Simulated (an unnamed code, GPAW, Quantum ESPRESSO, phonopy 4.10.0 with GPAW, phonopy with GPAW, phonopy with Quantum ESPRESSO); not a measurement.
# Sr2C (Fm-3m): zone-centre modes from displaced atoms, part 2 of 2

Aim: the zone-centre modes of Sr2C (Fm-3m) from the forces on displaced atoms, in more than one program.

Quantum ESPRESSO 7.5; DFT LDA, plane waves, GBRV ultrasoft pseudopotentials (first level; the others are named where they enter).

So far. Step 5 (From forces to phonons, Quantum ESPRESSO LDA (own cell)): The lowest optical mode at Γ lies at 128 cm⁻¹. Step 6 (Forces on displaced atoms, GPAW LDA): The largest force components lie between 0.018 and 0.024 eV/Å.

The structure was built from a prototype and need not be the compound's stable phase.

**7. From forces to phonons, GPAW LDA**

Level of this step: DFT LDA, scalar-relativistic, plane waves, GPAW PAW setups (phonopy 4.10.0 with GPAW).

Contents of phonons.py:

```python
import numpy as np
import phonopy

ph = phonopy.load('phonopy_disp.yaml', produce_fc=False, is_nac=False)
f = np.load('forces.npy')
ph.forces = f - f.mean(axis=1, keepdims=True)
ph.produce_force_constants()
ph.symmetrize_force_constants()
ph.run_qpoints([[0, 0, 0]])
print('THz', np.round(ph.qpoints.frequencies[0], 3))
ph.set_irreps([0, 0, 0], degeneracy_tolerance=0.05)
ph.show_irreps()
```

Launch:

```bash
python phonons.py
```

The program printed:

```text
THz [-0.     0.     0.     3.929  3.929  3.929  7.461  7.461  7.461]

-------------------------------
  Irreducible representations
-------------------------------
q-point: [0. 0. 0.]
Point group: m-3m
Point group at q-point: m-3m

Original rotation matrices:

     1         2         3         4         5         6
 --------  --------  --------  --------  --------  --------
  1  0  0  -1  0  0   1  1  1  -1 -1 -1   0  1  0   0 -1  0
  0  1  0   0 -1  0   0  0 -1   0  0  1   1  0  0  -1  0  0
  0  0  1   0  0 -1  -1  0  0   1  0  0  -1 -1 -1   1  1  1

     7         8         9        10        11        12
 --------  --------  --------  --------  --------  --------
  0  0 -1   0  0  1  -1 -1 -1   1  1  1   0 -1  0   0  1  0
  1  1  1  -1 -1 -1   0  0  1   0  0 -1  -1  0  0   1  0  0
  0 -1  0   0  1  0   0  1  0   0 -1  0   0  0 -1   0  0  1

    13        14        15        16        17        18
 --------  --------  --------  --------  --------  --------
  0  0  1   0  0 -1  -1  0  0   1  0  0   0  0  1   0  0 -1
 -1 -1 -1   1  1  1   0 -1  0   0  1  0   1  0  0  -1  0  0
  1  0  0  -1  0  0   1  1  1  -1 -1 -1   0  1  0   0 -1  0

    19        20        21        22        23        24
 --------  --------  --------  --------  --------  --------
 -1  0  0   1  0  0  -1 -1 -1   1  1  1   0 -1  0   0  1  0
  1  1  1  -1 -1 -1   0  1  0   0 -1  0   0  0 -1   0  0  1
  0  0 -1   0  0  1   1  0  0  -1  0  0   1  1  1  -1 -1 -1

    25        26        27        28        29        30
 --------  --------  --------  --------  --------  --------
  0  1  0   0 -1  0   0  0 -1   0  0  1   1  0  0  -1  0  0
 -1 -1 -1   1  1  1   0 -1  0   0  1  0   0  0  1   0  0 -1
  0  0  1   0  0 -1  -1  0  0   1  0  0  -1 -1 -1   1  1  1

    31        32        33        34        35        36
 --------  --------  --------  --------  --------  --------
  1  1  1  -1 -1 -1   0  1  0   0 -1  0   0  0 -1   0  0  1
[...]
37        38        39        40        41        42
 --------  --------  --------  --------  --------  --------
[...]
43        44        45        46        47        48
 --------  --------  --------  --------  --------  --------
[...]
Transformation matrix:

 0.000  0.500  0.500
 0.500  0.000  0.500
 0.500  0.500  0.000

Rotation matrices after transformation matrix:

     E         i        C4        S4       C4^2       sgh
 --------  --------  --------  --------  --------  --------
[...]
C4        S4       C4^2       sgh       C2        sgd
 --------  --------  --------  --------  --------  --------
[...]
C4^2       sgh       C2        sgd       C3        S6
 --------  --------  --------  --------  --------  --------
[...]
C2        sgd       C3        S6        C4        S4
 --------  --------  --------  --------  --------  --------
[...]
C3        S6        C2        sgd       C3        S6
 --------  --------  --------  --------  --------  --------
[...]
C4        S4        C3        S6        C4        S4
 --------  --------  --------  --------  --------  --------
[...]
0  1  0   0 -1  0   0  0  1   0  0 -1   0  0  1   0  0 -1
  1  0  0  -1  0  0   1  0  0  -1  0  0   0 -1  0   0  1  0

    C3        S6        C2        sgd       C3        S6
 --------  --------  --------  --------  --------  --------
  0 -1  0   0  1  0  -1  0  0   1  0  0   0 -1  0   0  1  0
  0  0  1   0  0 -1   0  0  1   0  0 -1   0  0 -1   0  0  1
 -1  0  0   1  0  0   0  1  0   0 -1  0   1  0  0  -1  0  0

    C2        sgd       C3        S6        C4        S4
 --------  --------  --------  --------  --------  --------
 -1  0  0   1  0  0   0  1  0   0 -1  0   1  0  0  -1  0  0
  0  0 -1   0  0  1   0  0 -1   0  0  1   0  0 -1   0  0  1
  0 -1  0   0  1  0  -1  0  0   1  0  0   0  1  0   0 -1  0

Character table:

  1 (  -0.000): T1u
    ( 3,   0.0) ( 3, 180.0) ( 1,   0.0) ( 1, 180.0) ( 1, 180.0) ( 1,   0.0)
    ( 1,   0.0) ( 1, 180.0) ( 1, 180.0) ( 1,   0.0) ( 1, 180.0) ( 1,   0.0)
    ( 1, 180.0) ( 1,   0.0) ( 1, 180.0) ( 1,   0.0) ( 0,   0.0) ( 0,   0.0)
    ( 1, 180.0) ( 1,   0.0) ( 0,   0.0) ( 0,   0.0) ( 1,   0.0) ( 1, 180.0)
    ( 0,   0.0) ( 0,   0.0) ( 1, 180.0) ( 1,   0.0) ( 0,   0.0) ( 0,   0.0)
    ( 1,   0.0) ( 1, 180.0) ( 0,   0.0) ( 0,   0.0) ( 1,   0.0) ( 1, 180.0)
    ( 0,   0.0) ( 0,   0.0) ( 1, 180.0) ( 1,   0.0) ( 0,   0.0) ( 0,   0.0)
    ( 1, 180.0) ( 1,   0.0) ( 0,   0.0) ( 0,   0.0) ( 1,   0.0) ( 1, 180.0)

  4 (   3.929): T2g
    ( 3,   0.0) ( 3,   0.0) ( 1, 180.0) ( 1, 180.0) ( 1, 180.0) ( 1, 180.0)
    ( 1, 180.0) ( 1, 180.0) ( 1, 180.0) ( 1, 180.0) ( 1,   0.0) ( 1,   0.0)
    ( 1, 180.0) ( 1, 180.0) ( 1,   0.0) ( 1,   0.0) ( 0,   0.0) ( 0,   0.0)
    ( 1,   0.0) ( 1,   0.0) ( 0,   0.0) ( 0,   0.0) ( 1, 180.0) ( 1, 180.0)
    ( 0,   0.0) ( 0,   0.0) ( 1,   0.0) ( 1,   0.0) ( 0,   0.0) ( 0,   0.0)
    ( 1, 180.0) ( 1, 180.0) ( 0,   0.0) ( 0,   0.0) ( 1, 180.0) ( 1, 180.0)
    ( 0,   0.0) ( 0,   0.0) ( 1,   0.0) ( 1,   0.0) ( 0,   0.0) ( 0,   0.0)
    ( 1,   0.0) ( 1,   0.0) ( 0,   0.0) ( 0,   0.0) ( 1, 180.0) ( 1, 180.0)

  7 (   7.461): T1u
    ( 3,   0.0) ( 3, 180.0) ( 1,   0.0) ( 1, 180.0) ( 1, 180.0) ( 1,   0.0)
    ( 1,   0.0) ( 1, 180.0) ( 1, 180.0) ( 1,   0.0) ( 1, 180.0) ( 1,   0.0)
    ( 1, 180.0) ( 1,   0.0) ( 1, 180.0) ( 1,   0.0) ( 0,   0.0) ( 0,   0.0)
    ( 1, 180.0) ( 1,   0.0) ( 0,   0.0) ( 0,   0.0) ( 1,   0.0) ( 1, 180.0)
    ( 0,   0.0) ( 0,   0.0) ( 1, 180.0) ( 1,   0.0) ( 0,   0.0) ( 0,   0.0)
    ( 1,   0.0) ( 1, 180.0) ( 0,   0.0) ( 0,   0.0) ( 1,   0.0) ( 1, 180.0)
    ( 0,   0.0) ( 0,   0.0) ( 1, 180.0) ( 1,   0.0) ( 0,   0.0) ( 0,   0.0)
    ( 1, 180.0) ( 1,   0.0) ( 0,   0.0) ( 0,   0.0) ( 1,   0.0) ( 1, 180.0)
```

Numbers from this step:

| Item | Value |
| --- | --- |
| highest optical zone-centre mode (no LO-TO term) | 248.9 cm⁻¹ |
| lowest optical zone-centre mode | 131.1 cm⁻¹ |

No LO-TO term; unit eigenvectors of the mass-weighted matrix. Modes at Γ, with each element's share of the kinetic energy:

```
mode  frequency (cm⁻¹)  symmetry  C %  Sr %
   1               0.0       T1u    6    94
   2               0.0       T1u    6    94
   3               0.0       T1u    6    94
   4             131.1       T2g    0   100
   5             131.1       T2g    0   100
   6             131.1       T2g    0   100
   7             248.9       T1u   94     6
   8             248.9       T1u   94     6
   9             248.9       T1u   94     6
```

The highest optical mode goes from 245 cm⁻¹ in the first level to 249 cm⁻¹ in the same cell.

**8. The two compared: Quantum ESPRESSO LDA GBRV ultrasoft 45 (own cell) and GPAW LDA 650**

Both runs label their modes, so like is set beside like.

Numbers from this step:

- root-mean-square difference: 3.21 cm⁻¹
- largest difference: 3.45 cm⁻¹

Optical modes, paired by symmetry label. Frequencies side by side, by row:

```
q (reciprocal lattice)  mode  Quantum ESPRESSO LDA GBRV ultrasoft 45 (own cell) (cm⁻¹)  GPAW LDA 650 (cm⁻¹)
                 0 0 0     4                                                     128.1                131.1
                 0 0 0     5                                                     128.1                131.1
                 0 0 0     6                                                     128.1                131.1
                 0 0 0     7                                                     245.4                248.9
                 0 0 0     8                                                     245.4                248.9
                 0 0 0     9                                                     245.4                248.9
```

The largest difference on the solved modes is 3.5 cm⁻¹, 1.4 % of the first level's highest frequency, on a mode that goes from 245 to 249 cm⁻¹.

**9. Displaced cells, GPAW LDA dzp**

Atomic orbitals (dzp) on a grid make a smaller and less complete basis than plane waves.

This step: DFT LDA, scalar-relativistic, numerical atomic orbitals (dzp), GPAW PAW setups (GPAW 26.7.0).

Contents of forces.py:

```python
import os
import numpy as np
from ase.io import read, write
from gpaw import GPAW, FermiDirac
from glob import glob
from ase.parallel import parprint, world

def calculator(label):
    return GPAW(mode='lcao', basis='dzp', h=0.14, xc='LDA', kpts={'size': (12, 12, 12), 'gamma': True},
                occupations=FermiDirac(0.1), convergence={'density': 1e-7}, maxiter=200, txt=label + '.txt')

forces = []
for name in sorted(glob('POSCAR-*')):
    atoms = read(name, format='vasp')
    atoms.calc = calculator(name.replace('POSCAR', 'disp'))
    forces.append(atoms.get_forces())
    parprint(name, 'energy', round(atoms.get_potential_energy(), 6), 'eV  largest force', round(float(abs(forces[-1]).max()), 5), 'eV/A', flush=True)
if world.rank == 0:
    np.save('forces.npy', np.array(forces))
```

Contents of POSCAR:

```
C  Sr
 1.0000000000000000
     0.0000000000000000    3.2594931999999983    3.2594931999999996
     3.2594931999999996    0.0000000000000000    3.2594931999999992
     3.2594931999999996    3.2594931999999988    0.0000000000000000
 C   Sr 
   1   2
Direct
  0.0000000000000000  0.0000000000000000  0.0000000000000000
  0.2500000000000000  0.2500000000000001  0.2500000000000000
  0.7500000000000000  0.7500000000000001  0.7499999999999999
```

Contents of displace.py:

```python
import phonopy
from phonopy.interface.calculator import read_crystal_structure, write_supercells_with_displacements

cell, info = read_crystal_structure('POSCAR', interface_mode='vasp')
ph = phonopy.Phonopy(cell, supercell_matrix=[1, 1, 1], primitive_matrix='P')
ph.generate_displacements(distance=0.01)
write_supercells_with_displacements('vasp', ph.supercell, ph.supercells_with_displacements)
ph.save('phonopy_disp.yaml')
print(len(ph.supercells_with_displacements), 'displaced supercells of', len(ph.supercell), 'atoms')
```

Launch:

```bash
python displace.py
mpirun -n 4 gpaw python forces.py
```

The program printed:

```text

```

Hardware: 4 MPI ranks of Arm Neoverse N1, shared host.

The run was cut off at its time limit.

The time allotted to this level ran out, so this level gives no phonons.

**10. All levels side by side**

Results are set side by side.

Optical modes at the zone centre, no LO-TO term. Levels:

```
                                            level  volume (Å³/atom)  highest (cm⁻¹)  median (cm⁻¹)  lowest optical (cm⁻¹)  imaginary modes
Quantum ESPRESSO LDA GBRV ultrasoft 45 (own cell)             23.09           245.4          186.8                  128.1                0
                                     GPAW LDA 650             23.09           248.9            190                  131.1                0
```

The highest mode spans 245.4 to 248.9 cm⁻¹ over the rows.

**11. Outcome**

```json
{"space group after relaxation": "Fm-3m", "highest and lowest optical mode, Quantum ESPRESSO LDA GBRV ultrasoft 45 (own cell)": "245 and 128 cm⁻¹", "highest and lowest optical mode, GPAW LDA 650": "249 and 131 cm⁻¹", "highest optical zone-centre mode (no LO-TO term) (first level)": "245.4 cm⁻¹"}
```

What this shows: With Quantum ESPRESSO LDA the optical modes of Sr2C at the zone centre run from 128 to 245 cm⁻¹, so it is stable at Γ. In the first level's cell, GPAW LDA 650 misses Quantum ESPRESSO LDA GBRV ultrasoft 45 by 1.3 % of its highest frequency (root mean square). No phonons were obtained from GPAW LDA dzp. No row of the table has an imaginary mode at the zone centre; other wavevectors were not solved. These are harmonic frequencies at zero temperature: anharmonic shifts and linewidths and thermal expansion are left out. In a metal the frequencies hang on the k mesh and the smearing, most of all near Kohn anomalies. The unnamed code's run uses PAW files made for PBE under another functional. The structure is a hypothetical one, built on a prototype. The electrons are smeared by 0.1 eV in the forces, which acts like an electron temperature; in a metal or semimetal, modes can move by several per cent with it and with the k mesh.

[Host names and launcher messages were left out of these logs when they were recorded.]

[Logs are printed without paths, hosts, clocks, repeated set-up lines and the standing remarks that a program may print on its own settings, such as how far it seeks lower states.]

[Hosts, paths, dates, database ids (printed as entryN), source tags and the programs' standing remarks are cut or masked in the printed files.]
